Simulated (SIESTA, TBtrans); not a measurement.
# 5 layers of MgO(001) between ordered CoFe, Fe at both faces (100) leads (relaxed at zero bias, lead layers held): electron transport

Aim: how much does the transmission of 5 layers of MgO(001) between ordered CoFe, Fe at both faces (100) leads (relaxed at zero bias, lead layers held) hang on the level of theory, and what does each level cost? The current runs along the third cell vector; the first and last atoms are layers of the leads.

Calculated with SIESTA 5.4.2 and TBtrans 5.4.2; PBE, numerical atomic orbitals (DZP), PseudoDojo norm-conserving files converted to PSML; other levels are named step by step, in the first sound run; inputs show where later runs differ.

### 1. Starting point

The cell holds 27 atoms: 8 Co, 9 Fe, 5 O and 5 Mg. Cell: a = 2.857 Å, b = 2.857 Å, c = 35.876 Å, α = 90.0°, β = 90.0°, γ = 90.0°. Regions: left electrode layer, 6 atoms (3 Co and 3 Fe); scattering region, 15 atoms (2 Co, 3 Fe, 5 O and 5 Mg); right electrode layer, 6 atoms (3 Co and 3 Fe). The structure's axis is c.

### 2. Relaxing the channel

The cell was put together by a script, and a conductance hangs on how the channel binds, so the channel relaxes first, in a cell of fixed length. The input lists the atoms that are held; the electrode layers are among them, since they must match the electrode run.

Input file RELAX.fdf:

```
SystemLabel RELAX
NumberOfAtoms 27
NumberOfSpecies 4
%block ChemicalSpeciesLabel
  1 27 Co
  2 26 Fe
  3 8 O
  4 12 Mg
%endblock ChemicalSpeciesLabel
LatticeConstant 1.0 Ang
%block LatticeVectors
  2.857000 0.000000 0.000000
  0.000000 2.857000 0.000000
  0.000000 0.000000 35.876000
%endblock LatticeVectors
AtomicCoordinatesFormat Ang
%block AtomicCoordinatesAndAtomicSpecies
  0.000000 0.000000 0.714250 1
  1.428500 1.428500 2.142750 2
  0.000000 0.000000 3.571250 1
  1.428500 1.428500 4.999750 2
  0.000000 0.000000 6.428250 1
  1.428500 1.428500 7.856750 2
  0.000000 0.000000 9.285250 1
  1.428500 1.428500 10.713750 2
  1.428500 1.428500 12.863750 3
  0.000000 0.000000 12.863750 4
  0.000000 0.000000 15.043750 3
  1.428500 1.428500 15.043750 4
  1.428500 1.428500 17.223750 3
  0.000000 0.000000 17.223750 4
  0.000000 0.000000 19.403750 3
  1.428500 1.428500 19.403750 4
  1.428500 1.428500 21.583750 3
  0.000000 0.000000 21.583750 4
  1.428500 1.428500 23.733750 2
  0.000000 0.000000 25.162250 1
  1.428500 1.428500 26.590750 2
  0.000000 0.000000 28.019250 1
  1.428500 1.428500 29.447750 2
  0.000000 0.000000 30.876250 1
  1.428500 1.428500 32.304750 2
  0.000000 0.000000 33.733250 1
  1.428500 1.428500 35.161750 2
%endblock AtomicCoordinatesAndAtomicSpecies
%block DM.InitSpin
  1 1.80
  2 2.60
  3 1.80
  4 2.60
  5 1.80
  6 2.60
  7 1.80
  8 2.60
  19 2.60
  20 1.80
  21 2.60
  22 1.80
  23 2.60
  24 1.80
  25 2.60
  26 1.80
  27 2.60
%endblock DM.InitSpin
XC.Functional GGA
XC.Authors PBE
PAO.BasisSize DZP
PAO.EnergyShift 0.01 Ry
PAO.SplitNorm 0.15
Mesh.Cutoff 200 Ry
ElectronicTemperature 1200 K
Spin polarized
MaxSCFIterations 100
SCF.MustConverge false
SCF.DM.Tolerance 0.001
SCF.H.Tolerance 0.01 eV
SCF.Mixer.Method Pulay
SCF.Mixer.Weight 0.1
SCF.Mixer.History 8
WriteMullikenPop 1
%block kgrid.MonkhorstPack
  4 0 0 0.0
  0 4 0 0.0
  0 0 1 0.0
%endblock kgrid.MonkhorstPack
Diag.ParallelOverK true
MD.TypeOfRun Broyden
MD.Steps 14
MD.MaxForceTol 0.1 eV/Ang
MD.MaxDispl 0.15 Ang
Geometry.Must.Converge false
WriteForces true
WriteMDXmol true
%block Geometry.Constraints
  atom [1 -- 6]
  atom [22 -- 27]
%endblock Geometry.Constraints
```

The run is started by

```sh
OMP_NUM_THREADS=1 mpirun -n 4 siesta RELAX.fdf > relax.out
```

Log:

```text
[set-up: chosen lines alone; mixer, timer, moment and ruler lines and repeats of a warning are left out throughout]
                           *  WELCOME TO SIESTA  *
reinit: Reading from file RELAX.fdf
reinit: System Label: RELAX
Semicore shell(s) with  8 electrons included in the valence for Co
Semicore shell(s) with  8 electrons included in the valence for Fe
Semicore shell(s) with  8 electrons included in the valence for Mg
%block PAO.Basis                 # Define Basis set
# WARNING: This information might be incomplete!
Co                    5                    # Species label, number of l-shells
 n=3   0   1                         # n, l, Nzeta
   2.290
   1.000
 n=4   0   2                         # n, l, Nzeta
   6.393      4.640
   1.000      1.000
 n=3   1   1                         # n, l, Nzeta
   2.537
   1.000
 n=4   1   1                         # n, l, Nzeta
   6.393
   1.000
 n=3   2   2                         # n, l, Nzeta
   3.921      2.439
   1.000      1.000
Fe                    5                    # Species label, number of l-shells
 n=3   0   1                         # n, l, Nzeta
   2.379
   1.000
 n=4   0   2                         # n, l, Nzeta
   6.575      4.796
   1.000      1.000
 n=3   1   1                         # n, l, Nzeta
   2.635
   1.000
 n=4   1   1                         # n, l, Nzeta
   6.575
   1.000
 n=3   2   2                         # n, l, Nzeta
   4.098      2.575
   1.000      1.000
O                     2                    # Species label, number of l-shells
 n=2   0   2                         # n, l, Nzeta
   3.532      2.299
   1.000      1.000
 n=2   1   2 P   1                   # n, l, Nzeta, Polarization, NzetaPol
   4.300      2.782
   1.000      1.000
Mg                    4                    # Species label, number of l-shells
 n=2   0   1                         # n, l, Nzeta
   2.332
   1.000
 n=3   0   2                         # n, l, Nzeta
   7.124      5.248
   1.000      1.000
 n=2   1   1                         # n, l, Nzeta
   2.593
   1.000
 n=3   1   1                         # n, l, Nzeta
   7.124
   1.000
%endblock PAO.Basis
siesta: System type = bulk
initatomlists: Number of atoms, orbitals, and projectors:     27   433   411
redata: Spin configuration                          = collinear
redata: Mesh Cutoff                                 =   200.0000 Ry
redata: Max. number of SCF Iter                     =      100
Total number of electrons:   360.000000
siesta: k-grid: Number of k-points = 11
  [ 1 -- 6 ]
  [ 22 -- 27 ]
                        Begin Broyden opt. move =      0
Attempting to read DM from file... Failed...
InitMesh: MESH = 30 x 30 x 320 = 288000
InitMesh: Mesh cutoff (required, used) =   200.000   219.884 Ry
[...]
iscf     Eharris(eV)        E_KS(eV)     FreeEng(eV)     dDmax    Ef(eV) dHmax(eV)
   scf:    1   -73908.775481   -74209.151630   -74209.750424  0.626618 -1.793407 75.090720
   scf:    2     7379.036768   -47757.237586   -47758.001677  1.097005 -4.038814**********
   scf:    3   -58400.703754   -72784.572683   -72785.559631  1.055110 -2.893822397.322968
   scf:    4   -74259.139348   -74107.844164   -74108.490405  0.370000 -2.765137 97.334065
   scf:    5   -74267.933114   -74285.557354   -74286.085081  0.270064 -3.008402 61.559522
   scf:    6   -74278.116873   -74305.392989   -74305.913058  0.109047 -3.032578 36.370464
   scf:    7   -74290.023553   -74312.517747   -74313.020932  0.184630 -3.470506 33.824384
   scf:    8   -74297.237671   -74315.361875   -74315.863012  0.147421 -3.660058 36.081333
   scf:    9   -74330.942026   -74330.249196   -74330.774452  0.132105 -3.912954  3.886116
   scf:   10   -74319.399397   -74327.197424   -74327.745551  0.083087 -3.868620 15.734097
   scf:   11   -74325.429261   -74326.443538   -74326.980441  0.016973 -3.836585 17.717336
   scf:   12   -74330.060219   -74328.637027   -74329.166987  0.031915 -3.837477 13.828992
[... 155 or more further cycles, with the geometry moves between them ...]
   scf:    8   -74331.699549   -74331.537371   -74331.946676  0.007901 -3.991112  5.313615
   scf:    9   -74331.832511   -74331.710326   -74332.119956  0.006378 -3.975690  2.862280
   scf:   10   -74331.686252   -74331.698717   -74332.108163  0.001433 -3.975130  3.190636
   scf:   11   -74331.769219   -74331.785205   -74332.194610  0.007849 -3.945499  0.378820
   scf:   12   -74331.776202   -74331.782872   -74332.192518  0.002125 -3.946263  0.627491
   scf:   13   -74331.787173   -74331.785556   -74332.195160  0.001182 -3.945548  0.292090
   scf:   14   -74331.786765   -74331.786364   -74332.195827  0.000766 -3.944123  0.107044
   scf:   15   -74331.786498   -74331.786534   -74332.195910  0.000594 -3.943213  0.039280
   scf:   16   -74331.786480   -74331.786550   -74332.195878  0.000168 -3.942982  0.065758
   scf:   17   -74331.786526   -74331.786557   -74332.195914  0.000203 -3.942994  0.063133
   scf:   18   -74331.786593   -74331.786579   -74332.195933  0.000103 -3.943001  0.036186
   scf:   19   -74331.786637   -74331.786613   -74332.195946  0.000140 -3.942878  0.003385
SCF Convergence by DM+H criterion
max |DM_out - DM_in|         :     0.0001396991
max |H_out - H_in|      (eV) :     0.0033854480
SCF cycle converged after 19 iterations
[...]
siesta: E_KS(eV) =           -74331.7866
[...]
Max    0.092915    constrained
[...]
outcoor: Relaxed atomic coordinates (Ang):
[...]
siesta: Final energy (eV):
siesta:  Band Struct. =  -13023.832227
siesta:       Kinetic =   35059.736986
siesta:       Hartree =   61421.785949
siesta:         Edftu =       0.000000
siesta:       Eso     =       0.000000
siesta:    Ext. field =       0.000000
siesta:         Exch. =  -11517.105910
siesta:         Corr. =    -610.892144
siesta:     Bulk bias =       0.000000
siesta:   Exch.-corr. =  -12127.998054
siesta:  Ion-electron = -159912.312965
siesta:       Ion-ion =    1227.001470
siesta:       Ekinion =       0.000000
siesta: D3 dispersion =       0.000000
siesta:         Total =  -74331.786613
siesta:         Fermi =      -3.942878
siesta: Atomic forces (eV/Ang):
siesta:      1   -0.000000   -0.000000    0.016366
siesta:      2   -0.000000   -0.000000   -0.003895
siesta:      3    0.000000   -0.000000   -0.011092
siesta:      4   -0.000000   -0.000000    0.006304
siesta:      5   -0.000000    0.000000    0.022506
siesta:      6   -0.000000    0.000001   -0.225354
siesta:      7    0.000001   -0.000002   -0.021115
siesta:      8   -0.000000    0.000000   -0.092915
siesta:      9   -0.000000   -0.000001   -0.070412
siesta:     10   -0.000000    0.000001   -0.089156
siesta:     11    0.000001   -0.000001   -0.000420
siesta:     12    0.000001    0.000000   -0.050498
siesta:     13   -0.000000   -0.000001    0.011920
siesta:     14   -0.000000    0.000001   -0.019710
siesta:     15    0.000000    0.000000    0.010433
siesta:     16    0.000000    0.000001    0.007533
siesta:     17    0.000002    0.000000    0.021364
siesta:     18   -0.000003   -0.000000    0.081094
siesta:     19    0.000000    0.000001    0.016137
siesta:     20    0.000002   -0.000003    0.031755
siesta:     21   -0.000001    0.000001    0.020585
siesta:     22    0.000000    0.000000    0.105274
siesta:     23    0.000000   -0.000000    0.031894
siesta:     24    0.000000   -0.000000   -0.004724
siesta:     25    0.000000   -0.000000    0.013946
siesta:     26    0.000000   -0.000000   -0.022457
siesta:     27    0.000000    0.000000   -0.004974
siesta: ----------------------------------------
siesta:    Tot    0.000002   -0.000001   -0.219610
[...]
WARNING: BASIS_ENTHALPY and BASIS_HARRIS_ENTHALPY files are deprecated. They will be removed in future releases.
[...]
Mulliken Atomic Populations:
Atom #   charge [q] valence [e]      Sz [e]  Species
     1    -0.011107   17.011107    1.775499  Co
     2     0.011520   15.988480    2.981279  Fe
     3    -0.012188   17.012188    1.781197  Co
     4     0.013003   15.986997    2.988892  Fe
     5    -0.014797   17.014797    1.782528  Co
     6     0.023555   15.976445    2.976305  Fe
     7    -0.063141   17.063141    1.787990  Co
     8     0.107431   15.892569    3.035629  Fe
     9    -0.915176    6.915176    0.032629  O
    10     0.862573    9.137427   -0.056135  Mg
    11    -1.003437    7.003437    0.001935  O
    12     0.999684    9.000316    0.004294  Mg
    13    -1.012322    7.012322    0.000427  O
    14     1.004576    8.995424    0.000197  Mg
    15    -1.010038    7.010038    0.001948  O
    16     1.002197    8.997803    0.004420  Mg
    17    -0.912556    6.912556    0.032735  O
    18     0.866415    9.133585   -0.054627  Mg
    19     0.108872   15.891128    3.049730  Fe
    20    -0.062012   17.062012    1.785682  Co
    21     0.019239   15.980761    2.972902  Fe
    22    -0.016768   17.016768    1.783974  Co
    23     0.014817   15.985183    2.989563  Fe
    24    -0.011763   17.011763    1.782771  Co
    25     0.011675   15.988325    2.981589  Fe
    26    -0.011231   17.011231    1.775509  Co
    27     0.010981   15.989019    2.978233  Fe
-------------------------------------------
 Total     0.000000               41.177091
[...]
Job completed
Job completed
```

It took 14 min on 4 MPI ranks of Arm Neoverse V1, shared host; peak memory 1.2 GiB.

The steps of the relaxation:

```csv
step,energy less that of the first step (eV)
1,0.0000
2,-0.0551
3,-0.0967
4,-0.1095
5,-0.1113
6,-0.1141
7,-0.1150
8,-0.1205
9,-0.1220
10,-0.1264
```

The atoms that moved most (Å):

```csv
atom,dx,dy,dz,length
Fe19,0.000,0.000,0.104,0.104
Fe8,0.000,0.000,-0.096,0.096
Mg10,0.000,0.000,-0.064,0.064
Mg18,0.000,0.000,0.052,0.052
Fe21,0.000,0.000,0.026,0.026
Co20,0.000,0.000,0.012,0.012
O15,0.000,0.000,0.012,0.012
O11,0.000,0.000,-0.011,0.011
```

The relaxed structure:

```xyz
27
Lattice="2.8570 0.0000 0.0000 0.0000 2.8570 0.0000 0.0000 0.0000 35.8760" Properties=species:S:1:pos:R:3 pbc="T T T"
Co    0.0000    0.0000    0.7143
Fe    1.4285    1.4285    2.1428
Co    0.0000    0.0000    3.5713
Fe    1.4285    1.4285    4.9998
Co    0.0000    0.0000    6.4283
Fe    1.4285    1.4285    7.8568
Co    0.0000    0.0000    9.2878
Fe    1.4285    1.4285   10.6177
O     1.4285    1.4285   12.8591
Mg    0.0000    0.0000   12.7996
O     0.0000    0.0000   15.0326
Mg    1.4285    1.4285   15.0346
O     1.4285    1.4285   17.2285
Mg    0.0000    0.0000   17.2330
O     0.0000    0.0000   19.4154
Mg    1.4285    1.4285   19.4027
O     1.4285    1.4285   21.5886
Mg    0.0000    0.0000   21.6355
Fe    1.4285    1.4285   23.8374
Co    0.0000    0.0000   25.1740
Fe    1.4285    1.4285   26.6164
Co    0.0000    0.0000   28.0193
Fe    1.4285    1.4285   29.4478
Co    0.0000    0.0000   30.8763
Fe    1.4285    1.4285   32.3048
Co    0.0000    0.0000   33.7333
Fe    1.4285    1.4285   35.1618
```

Numbers from this step:

- free energy: -74332.1959 eV
- Fermi energy: -3.943 eV
- orbitals: 433
- largest force component on a free atom: 0.09291 eV/Å
- geometry steps: 11

Mulliken moment by element, in μB:

```csv
element,atoms,mean,spread (r.m.s.),least,largest
Co,8,1.78,0.00,1.77,1.79
Fe,9,2.99,0.03,2.97,3.05
O,5,0.01,0.02,0.00,0.03
Mg,5,-0.02,0.03,-0.06,0.00
```

The atoms farthest from the mean of their element:

```csv
atom,"x, y, z (Å)",Mulliken moment (μB)
Fe19,"1.43, 1.43, 23.84",3.05
Fe8,"1.43, 1.43, 10.62",3.04
Mg10,"0.00, 0.00, 12.80",-0.06
Mg18,"0.00, 0.00, 21.64",-0.06
Mg12,"1.43, 1.43, 15.03",0.00
Mg16,"1.43, 1.43, 19.40",0.00
Fe21,"1.43, 1.43, 26.62",2.97
Mg14,"0.00, 0.00, 17.23",0.00
```

The path lists 10 of the run's 11 geometries; the energy of the last one is missing from the table. From the first geometry to the last the energy changes by -0.129 eV.

(Part 1 of 5 ends here.)

[Logs are printed without paths, hosts, clocks, repeated set-up lines and the standing remarks that a program may print on its own settings, such as how far it seeks lower states.]

[Hosts, paths, dates, database ids (printed as entryN), source tags and the programs' standing remarks are cut or masked in the printed files.]

[The hand estimate by Mott's formula is printed only where it lies within 25 % of the full integral.]
